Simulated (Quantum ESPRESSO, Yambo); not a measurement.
# PbF2 (1T monolayer): G0W0 with Yambo, start to end, part 2 of 2

How does a plane-wave GW calculation on PbF2 (1T monolayer) run from the first input to the gap?

Quantum ESPRESSO 7.5 and Yambo 5.3.0; PBE and many-body steps on it, plane waves. Known limits of the many-body steps: not at the basis limit; no spin-orbit coupling.

So far. Step 3 (Bands along the symmetry lines): The gap is 3.500 eV, as in the run before at this level. Step 4 (Empty states on the mesh, 6×6×1 mesh, 65 bands): On this mesh the gap is 3.500 eV.

## 5. Conversion and set-up

This step: Yambo 5.3.0; conversion and set-up on PBE, plane waves, norm-conserving pseudopotentials.

The states are converted to the many-body program's format and the q mesh is built.

On the command line:

```console
> (cd o/x.save; p2y > p2y.log; mv SAVE ../..); yambo > setup.log
```

The log of the run:

```text
 Yambo, version 5.3.0

 [02] CORE Variables Setup
 =========================

  [02.01] Unit cells
  ==================

  Cell kind             :  HCP
  Atoms in the cell     :  Pb  F
  number of Pb atoms    :  1
  number of F  atoms    :  2

  List of atomic masses
  Mass of Pb    :  207.2000
  Mass of F     :  18.99800

  List of atomic coordinates    : [cc]
  Pb1       :   0.00000   0.00000  13.22808  order 1
  F1       : -0.53879E-09   4.0393       15.509      order 2
  F2       :   3.49813   2.01965  10.94682  order 3

  Alat factors          :   6.99627   6.05894  26.45617 [a.u.]
  Direct lattice volume :   1121.48    [a.u.]
  Direct lattice vectors:  A[ 1 ]  A[ 2 ]  A[ 3 ]
   A[ 1 ]:   1.0000      0.62378E-10   0.0000      [iru]
    6.9963      0.37795E-09   0.0000      [cc]
   A[ 2 ]: -0.500000  1.000000  0.000000  [iru]
  -3.498133  6.058945  0.000000  [cc]
   A[ 3 ]:  0.000000  0.000000  1.000000  [iru]
    0.00000   0.00000  26.45617  [cc]

  Recip. lattice volume :  0.221182 [a.u.]
  Recip. lattice vectors:  B[ 1 ]  B[ 2 ]  B[ 3 ]
   B[ 1 ]:  1.000000  0.500000  0.000000  [iku]
   0.898077  0.518505 -0.000000  [cc]
   B[ 2 ]: -0.62378E-10   1.0000       0.0000      [iku]
  -0.56020E-10   1.0370       0.0000      [cc]
   B[ 3 ]:  0.000000  0.000000  1.000000  [iku]
   0.000000 -0.000000  0.237494  [cc]

  [02.02] Symmetries
  ==================

  Inversion symmetry    : yes
  Spatial inversion     : yes
  Inversion index       :   7
  K-space Time-reversal : no
  Magnetic symmetries   : no
  Group table correct   : yes
  Symmetries units      :  [cc]

   [S  1]:   1.0000     -0.10144E-25   0.0000      0.42287E-17   1.0000       0.0000       0.0000       0.0000       1.0000
   [S  2]:   1.0000      0.10804E-09   0.0000      0.93567E-10  -1.0000       0.0000       0.0000       0.0000      -1.0000
   [S  3]: -0.500000  0.866025  0.000000 -0.866025 -0.500000  0.000000  0.000000  0.000000  1.000000
[...]
[S 11]:  0.500000  0.866025  0.000000  0.866025 -0.500000  0.000000  0.000000  0.000000  1.000000
   [S 12]:  0.500000 -0.866025  0.000000 -0.866025 -0.500000  0.000000  0.000000  0.000000  1.000000

  [02.03] Reciprocal space
  ========================

  nG shells         :   4602
  nG charge         :  100533
  nG WFs            :  15263
  nC WFs            :  12578
  G-vecs. in first 80 shells:  [ Number ]
     1    3    5    7    9   15   27   39   41
    53   65   67   79   81   93   99  111  123
   125  137  149  161  167  179  191  193  205
[...]
809   821   823   835   841   853   865   889
  ...
  Shell energy in first 80 shells:  [ mHa ]
[...]
4779.13      4839.25      4867.45      4952.06      4970.95      5025.49      5093.07      5145.75      5290.48
    5303.79      5527.54      5544.30      5563.19      5568.77      5674.13      5854.52      6048.20      6065.24
[...]
K/Q-points units:
  rlu = crystal or reduced units; cc = cartesian coordinates; iku = interal k-units

  K [1]          [rlu]:  0.000000  0.000000  0.000000
         WF components:  12565
  K [2]          [rlu]: -0.10160E-26  0.16667       0.0000
         WF components:  12559
  K [3]          [rlu]:  0.76615E-26  0.33333       0.0000
         WF components:  12531
  K [4]          [rlu]: -0.82071E-26 -0.50000       0.0000
         WF components:  12578
  K [5]          [rlu]:  0.166667  0.166667  0.000000
         WF components:  12550
  K [6]          [rlu]:  0.166667  0.333333  0.000000
         WF components:  12555
  K [7]          [rlu]:  0.333333  0.333333  0.000000
         WF components:  12564

  [02.05] Energies & Occupations
  ==============================

  [X] === General ===
  [X] Electronic Temperature                        :  0.000000  0.000000 [eV K]
  [X] Bosonic    Temperature                        :  0.000000  0.000000 [eV K]
  [X] Finite Temperature mode                       : no
  [X] El. density                                   :  0.21663E+24 [cm-3]
  [X] Fermi Level                                   : -2.970215 [eV]

  [X] === Gaps and Widths ===
  [X] Conduction Band Min                           :  3.500473 [eV]
  [X] Valence Band Max                              :  0.000000 [eV]
  [X] Filled Bands                                  :  18
  [X] Empty Bands                                   :   19   65
  [X] Direct Gap                                    :  4.397945 [eV]
  [X] Direct Gap localized at k                     :   4
  [X] Indirect Gap                                  :  3.500473 [eV]
  [X] Indirect Gap between kpts                     :   7   1
  [X] Last valence band width                       :  1.300496 [eV]
  [X] 1st conduction band width                     :  2.053853 [eV]

  E @ K [1]:  [eV]
  -137.7865  -79.5016  -79.4793  -79.4793  -21.2786  -20.9988  -15.0003  -15.0003
[...]
occ @ K [1]
[...]
E @ K [2]:  [eV]
[...]
occ @ K [2]
[...]
E @ K [3]:  [eV]
[...]
occ @ K [3]
[...]
E @ K [4]:  [eV]
[...]
occ @ K [4]
[...]
E @ K [5]:  [eV]
[...]
occ @ K [5]
[...]
E @ K [6]:  [eV]
[...]
occ @ K [6]
[...]
E @ K [7]:  [eV]
[...]
occ @ K [7]
[...]
0.000000  0.000000  0.000000  0.000000  0.000000  0.000000  0.000000  0.000000
   0.000000  0.000000  0.000000  0.000000  0.000000  0.000000  0.000000  0.000000

 [03] Transferred momenta grid and indexing
 ==========================================

 IBZ Q-points                                      :   7
 BZ  Q-points                                      :   36

 K/Q-points units:
 rlu = crystal or reduced units; cc = cartesian coordinates; iku = interal k-units

 Q [1]          [rlu]:  0.000000  0.000000  0.000000
 Q [2]          [rlu]:  0.81382E-18  0.16667       0.0000
 Q [3]          [rlu]:  0.16276E-17  0.33333       0.0000
 Q [4]          [rlu]: -0.24415E-17 -0.50000       0.0000
 Q [5]          [rlu]:  0.166667  0.166667  0.000000
 Q [6]          [rlu]:  0.166667  0.333333  0.000000
 Q [7]          [rlu]:  0.333333  0.333333  0.000000

  [03.01] X indexes
  =================

   [03.01.01] Sigma indexes
   ========================

 [06] Game Over & Game summary
```

## 6. Screening and self-energy, 6×6×1 mesh, 65 bands, screening to 74.8 eV

G0W0 replaces the xc potential by the self-energy, built once from these orbitals. Only a window of levels is corrected, while the sums run over the empty bands that the input names.

This step: G0W0 on PBE, plane waves, norm-conserving pseudopotentials.

Contents of gw1.in:

```
HF_and_locXC
gw0
dyson
ppa
em1d
rim_cut
rim_w
RandQpts= 3000000
RandGvec= 100 RL
CUTGeo= "slab z"
RandGvecW= 9 RL
EXXRLvcs= 76 Ry
VXCRLvcs= 304 Ry
Chimod= "HARTREE"
% BndsRnXp
 1 | 65 |
%
NGsBlkXp= 5.5 Ry
% LongDrXp
 1 | 1 | 0 |
%
% GbndRnge
 1 | 65 |
%
DysSolver= "n"
ExtendOut
PPAPntXp= 27.21138 eV
% QPkrange
 1 | 7 | 12 | 23 |
%
```

On the command line:

```console
> OMP_NUM_THREADS=1 mpirun -n 4 yambo -F gw1.in -J gw1 -C gw1 > gw1.log
```

The log of the run:

```text
 Yambo, version 5.3.0

 [02] CORE Variables Setup
 =========================

  [... cell, symmetries and grids as in the set-up ...]

  [02.05] Energies & Occupations
  ==============================

  [X] === General ===
  [X] Electronic Temperature                        :  0.000000  0.000000 [eV K]
  [X] Bosonic    Temperature                        :  0.000000  0.000000 [eV K]
  [X] Finite Temperature mode                       : no
  [X] El. density                                   :  0.21663E+24 [cm-3]
  [X] Fermi Level                                   : -2.970215 [eV]

  [X] === Gaps and Widths ===
  [X] Conduction Band Min                           :  3.500473 [eV]
  [X] Valence Band Max                              :  0.000000 [eV]
  [X] Filled Bands                                  :  18
  [X] Empty Bands                                   :   19   65
  [X] Direct Gap                                    :  4.397945 [eV]
  [X] Direct Gap localized at k                     :   4
  [X] Indirect Gap                                  :  3.500473 [eV]
  [X] Indirect Gap between kpts                     :   7   1
  [X] Last valence band width                       :  1.300496 [eV]
  [X] 1st conduction band width                     :  2.053853 [eV]

 [03] Transferred momenta grid and indexing
 ==========================================

 IBZ Q-points                                      :   7
 BZ  Q-points                                      :   36

 K/Q-points units:
 rlu = crystal or reduced units; cc = cartesian coordinates; iku = interal k-units

 Q [1]          [rlu]:  0.000000  0.000000  0.000000
 Q [2]          [rlu]:  0.81382E-18  0.16667       0.0000
 Q [3]          [rlu]:  0.16276E-17  0.33333       0.0000
 Q [4]          [rlu]: -0.24415E-17 -0.50000       0.0000
 Q [5]          [rlu]:  0.166667  0.166667  0.000000
 Q [6]          [rlu]:  0.166667  0.333333  0.000000
 Q [7]          [rlu]:  0.333333  0.333333  0.000000

 [04] Coloumb potential Random Integration (RIM)
 ===============================================

 Performing RIM of v_slab

  [04.01] RIM initialization
  ==========================

  * Diagonal components only detected *

  8 x (sBL volume)        :  0.049152 [a.u.]
  sBZ random points       :  3000000
  Points outside the sBZ  :  24000829
  RL volume               :  0.221182 [a.u.]
  Integrated volume       :  0.221174 [a.u.]

  [04.02] RIM integrals
  =====================

  Gamma point sphere radius             :  0.040582 [a.u.]
  Points outside the sphere             :  2398884
  [Int_sBZ(q=0) 1/q^2]*(Vol_sBZ)^(-1/3) =:  7.470129
                                 should be <:  7.795600

  Summary of Coulomb integrals for non-metallic bands |Q|[au] RIM/Bare

  Q [1] 0.100000E-4 0.958249 * Q [2] 0.172835 0.989813
  Q [5] 0.299359 1.022312 * Q [3] 0.345670 1.022128
  Q [6] 0.457278 1.017295 * Q [4] 0.518505 1.014372
  Q [7] 0.598718 1.011315
  Non-periodic chartesian directions : none
  Optical renormalization            :  26.45617 [au]
  Polarizability dimension           : length

 [05] Coloumb potential CutOffslab
 =================================

 Cut directionsZ
 Slab Cutoff:Z
 Symmetry test passed : yes

 [06] Dipoles
 ============

  [06.01] Setup: observables and procedures
  =========================================

  [WARNING] [x,Vnl] slows the Dipoles computation. To neglect it rename the ns.kb_pp file

 [07] Dynamic Dielectric Matrix (PPA)
 ====================================

 [WR./gw1//ndb.pp]---------------------------------------------------------------
  Brillouin Zone Q/K grids (IBZ/BZ)                :    7   36    7   36
  RL vectors                                       :  15277 [WF]
  Coulomb cutoff potential                         : slab z
  Electronic Temperature                           :  0.000000 [K]
  Bosonic    Temperature                           :  0.000000 [K]
  PPA    diel. fun.  energies                      : Perdew, Burke & Ernzerhof(X)+Perdew, Burke & Ernzerhof(C)
  wavefunctions                                    : Perdew, Burke & Ernzerhof(X)+Perdew, Burke & Ernzerhof(C)
  Global Gauge                                     : length
  X matrix size                                    :  303
  X band range                                     :    1   65
  X e/h energy range                               : -1.000000 -1.000000 [eV]
  X Time ordering                                  : R
  X Hxc Kernel                                     : HARTREE
  X Drude frequency                                :  0.000000  0.000000
  X poles                                          :  100.0000 [o/o]
  RL vectors in the sum                            :  15277
  [r,Vnl] included                                 : yes
  Field direction                                  :  0.707107E-5  0.707107E-5   0.00000
  BZ energy Double Grid                            : no
  BZ energy DbGd points                            : 0
  BZ Q point size factor                           : -1.000000
  X Optical Averaged directions                    : none

 [08] Local Exchange-Correlation + Non-Local Fock
 ================================================

 [VXC] Plane waves :  100533
 [EXS] Plane waves :  12589

 QP @ state[ 1 ] K range:   1   7
 QP @ state[ 1 ] b range:  12  23

 [xc] Functional : Perdew, Burke & Ernzerhof(X)+Perdew, Burke & Ernzerhof(C)
 [xc] LIBXC used to calculate xc functional
  PP Number of Atomic Species                      :  2
  NLCC RL compoments                               :  100533
  PP Number of Atomic Species                      :  2
  NLCC RL compoments                               :  100533

 [xc] E_xc :  -25.19503 [Ha]
      E_xc :  -50.39006 [Ry]

  Local XC kind (lXC) : Perdew, Burke & Ernzerhof(X)+Perdew, Burke & Ernzerhof(C)
  Non-Local XC kind (nlXC) : Hartree-Fock

  Corrections @ K [1] :  [eV]
 <12|nlXC|12> = -20.50254 -0.11856E-16 <12|lXC|12> = -15.15449  0.37763E-15
 <13|nlXC|13> = -29.08419 -0.55430E-18 <13|lXC|13> = -21.55564  0.000000
 <14|nlXC|14> = -29.08419 -0.72308E-17 <14|lXC|14> = -21.55565  0.000000
 <15|nlXC|15> = -29.56406  0.14041E-17 <15|lXC|15> = -22.17764 -0.56645E-15
 <16|nlXC|16> = -29.56407  0.36337E-17 <16|lXC|16> = -22.17763  0.18882E-15
 <17|nlXC|17> = -29.20406  0.52766E-17 <17|lXC|17> = -21.53880 -0.18882E-15
 <18|nlXC|18> = -26.14127  0.45433E-17 <18|lXC|18> = -20.19189  0.000000
 <19|nlXC|19> = -5.699691 -0.16087E-17 <19|lXC|19> = -9.433794  0.18882E-15
 <20|nlXC|20> = -1.017849  0.12249E-18 <20|lXC|20> = -2.381187 -0.47204E-16
 <21|nlXC|21> = -0.806449  0.49569E-19 <21|lXC|21> = -2.407061 -0.28323E-15
[...]
Corrections @ K [2] :  [eV]
[...]
Corrections @ K [3] :  [eV]
[...]
Corrections @ K [4] :  [eV]
[...]
Corrections @ K [5] :  [eV]
[...]
Corrections @ K [6] :  [eV]
[...]
Corrections @ K [7] :  [eV]
[...]
<19|nlXC|19> = -10.24881 -0.15495E-17 <19|lXC|19> = -14.31992 -0.94408E-16
 <20|nlXC|20> = -10.24878  0.45766E-18 <20|lXC|20> = -14.31986  0.94408E-16
 <21|nlXC|21> = -8.257055  0.75322E-19 <21|lXC|21> = -12.68760 -0.94408E-16
 <22|nlXC|22> = -1.784807  0.31892E-19 <22|lXC|22> = -4.830113  0.000000
 <23|nlXC|23> = -1.784764 -0.67918E-19 <23|lXC|23> = -4.830048  0.47204E-16

  [08.01] Hartree-Fock occupations report
  =======================================

  [Hartree-Fock] === General ===
  [Hartree-Fock] Electronic Temperature             :  0.000000  0.000000 [eV K]
  [Hartree-Fock] Bosonic    Temperature             :  0.000000  0.000000 [eV K]
  [Hartree-Fock] Finite Temperature mode            : no
  [Hartree-Fock] El. density                        :  0.21663E+24 [cm-3]
  [Hartree-Fock] Fermi Level                        : -2.970215 [eV]

  [Hartree-Fock] === Gaps and Widths ===
  [Hartree-Fock] Conduction Band Min                :  7.234576 [eV]
  [Hartree-Fock] Valence Band Max                   : -4.649525 [eV]
  [Hartree-Fock] Filled Bands                       :  18
  [Hartree-Fock] Empty Bands                        :   19   65
  [Hartree-Fock] Direct Gap                         :  12.75523 [eV]
  [Hartree-Fock] Direct Gap localized at k          :   4
  [Hartree-Fock] Indirect Gap                       :  11.88410 [eV]
  [Hartree-Fock] Indirect Gap between kpts          :   7   1
  [Hartree-Fock] Last valence band width            :  2.600355 [eV]
  [Hartree-Fock] 1st conduction band width          :  2.390855 [eV]

 [09] Dyson equation: Newton solver
 ==================================

  [09.01] RIM-W interpolation
  ===========================

  [WARNING] RIM-W works only for 2D semiconductors with slab cutoff
  Found compatible q grid: 2D
  q_min[ 1 ]:  0.16667      0.22277E-11   0.0000     [rlu]
   0.166667  0.083333  0.000000 [iku]
  q_min[ 2 ]:  0.27858E-11  0.16667       0.0000     [rlu]
  -0.76105E-11  0.16667       0.0000     [iku]
  G-vectors :   9
  G-vectors loaded:   61
  Number of interpolated frequencies:  2

  Evaluating coefficients q = 0
  Evaluating coefficients q = 0

  [09.02] RIM-W integrals
  =======================

  8 x (sBL volume)        :  0.049152 [a.u.]
  sBZ random points       :  3000000
  Points outside the sBZ  :  24000829
  RL volume               :  0.221182 [a.u.]
  Integrated volume       :  0.221174 [a.u.]

  [09.03] RIM integrals
  =====================

  Comparison between head Wc = W - v averages: < Wc > [au] RIM-W/RIM

   < -Wc [Q = 1] > 0.134248E-1 0.699344E-5 * < -Wc [Q = 2] > 0.003298 0.003164
   < -Wc [Q = 3] > 0.656397E-3 0.645307E-3 * < -Wc [Q = 4] > 0.223461E-3 0.221208E-3
   < -Wc [Q = 5] > 0.943081E-3 0.924649E-3 * < -Wc [Q = 6] > 0.316076E-3 0.312691E-3
   < -Wc [Q = 7] > 0.148369E-3 0.147348E-3

  Comparison between head Wc = W - v averages: < Wc > [au] RIM-W/RIM

   < -Wc [G = 1,G`=0] > 0.134248E-1 0.699344E-5 * < -Wc [G = 2,G`=0] >-0.001338 0.000000
   < -Wc [G = 3,G`=0] >-0.001337 0.000000 * < -Wc [G = 4,G`=0] > 0.699226E-4  0.00000
   < -Wc [G = 5,G`=0] > 0.698991E-4  0.00000 * < -Wc [G = 6,G`=0] > 0.348822E-5  0.00000
   < -Wc [G = 7,G`=0] > 0.351537E-5  0.00000 * < -Wc [G = 8,G`=0] >-0.894325E-5  0.00000
   < -Wc [G = 9,G`=0] >-0.894518E-5  0.00000

 [10] G0W0 (W PPA)
 =================

 [  GW  ] Bands range     :    1   65
 [GW/PPA] G damping       :  0.100000 [eV]

 QP @ state[ 1 ] K range:   1   7
 QP @ state[ 1 ] b range:  12  23

  Sc/G bands                                       :    1   65
  Sc/G damping                                     :  0.100000 ev
  Sc bands terminator                              : no
  Sx RL components                                 :  12589

  QP @ state[ 1 ] K range                          :   1   7
  QP @ state[ 1 ] b range                          :  12  23
  GF energies kind                                 : Perdew, Burke & Ernzerhof(X)+Perdew, Burke & Ernzerhof(C)
  GF WF`s kind                                     : Perdew, Burke & Ernzerhof(X)+Perdew, Burke & Ernzerhof(C)
  Xs energies kind                                 : Perdew, Burke & Ernzerhof(X)+Perdew, Burke & Ernzerhof(C)
  Xs WF`s kind                                     : Perdew, Burke & Ernzerhof(X)+Perdew, Burke & Ernzerhof(C)

 [14] Game Over & Game summary
```

Numbers from this step:

- G0W0 gap on the mesh: 6.214 eV
- starting gap on the mesh: 3.500 eV
- k of the valence top: 0.3333, 0.3333, 0
- k of the conduction bottom: 0, 0, 0
- least direct G0W0 gap on the computed points: 7.376 eV
- Z at the valence top: 0.8021
- Z at the conduction bottom: 0.8745

The gap on the mesh goes from 3.50 eV to 6.21 eV, a correction of +2.71 eV.

Limits: finite bands, cutoff and mesh; no spin-orbit coupling. v1 is the top filled band, c1 the lowest empty one. Levels before and after the correction, in eV, zero at the valence-band top of each column:

```tsv
	conduction bottom	valence top
Kohn-Sham	3.50	0.00
G0W0	6.21	0.00
```

```tsv
	level	energy (eV)
Kohn-Sham	Γ v3	-2.364
Kohn-Sham	Γ v2	-2.277
Kohn-Sham	Γ v1	-1.300
Kohn-Sham	Γ c1	3.500
Kohn-Sham	Γ c2	6.924
Kohn-Sham	Γ c3	7.725
Kohn-Sham	(0.333 0.333 0) v3-v2	-2.210
Kohn-Sham	(0.333 0.333 0) v1	0.000
Kohn-Sham	(0.333 0.333 0) c1-c2	5.554
Kohn-Sham	(0.333 0.333 0) c3	6.464
G0W0	Γ v3	-2.819
G0W0	Γ v2	-2.834
G0W0	Γ v1	-1.703
G0W0	Γ c1	6.214
G0W0	Γ c2	8.494
G0W0	Γ c3	9.414
G0W0	(0.333 0.333 0) v3-v2	-2.726
G0W0	(0.333 0.333 0) v1	0.000
G0W0	(0.333 0.333 0) c1-c2	8.730
G0W0	(0.333 0.333 0) c3	9.786
```

## 7. Where the time went

Times are wall times on the hardware named with each run, good to a factor of about two.

```tsv
step	time	memory (GiB)
ground state	13 s	0.53
bands along the symmetry lines	6.8 s	0.42
empty states on the mesh	11 s	0.6
```

## 8. Summary of results

```
PBE gap              : 3.50 eV, indirect
G0W0 gap on the mesh : 6.21 eV
GW settings          : 6×6×1 mesh, 65 bands, screening to 74.8 eV, Godby-Needs plasmon pole
known limits         : not at the basis limit; no spin-orbit coupling
```

In words: G0W0 moves the gap on the mesh from 3.50 eV to 6.21 eV (+2.71 eV), with Z of 0.80 and 0.87 at the edges. The dearest step here is «screening and self-energy». Bands and cutoff are finite, so the gap is not at the basis limit. The miss can reach some tenths of an eV and take either sign; the mesh is an error of its own. Where an edge is built on 6p states of lead, bismuth or thallium, scalar-relativistic gaps usually stand too wide, by a few tenths to over one eV. The many-body steps are scalar-relativistic: spin-orbit coupling is not in them.

[Paths, hosts, dates, memory and timing lines, banners, echoed tables and standing remarks are left out of the program output.]

[Logs are printed without paths, hosts, clocks, repeated set-up lines and the standing remarks that a program may print on its own settings, such as how far it seeks lower states.]

[Runs of the session that timed out or met a known fault of the program may be left out.]

[Hosts, paths, dates, database ids (printed as entryN), source tags and the programs' standing remarks are cut or masked in the printed files.]
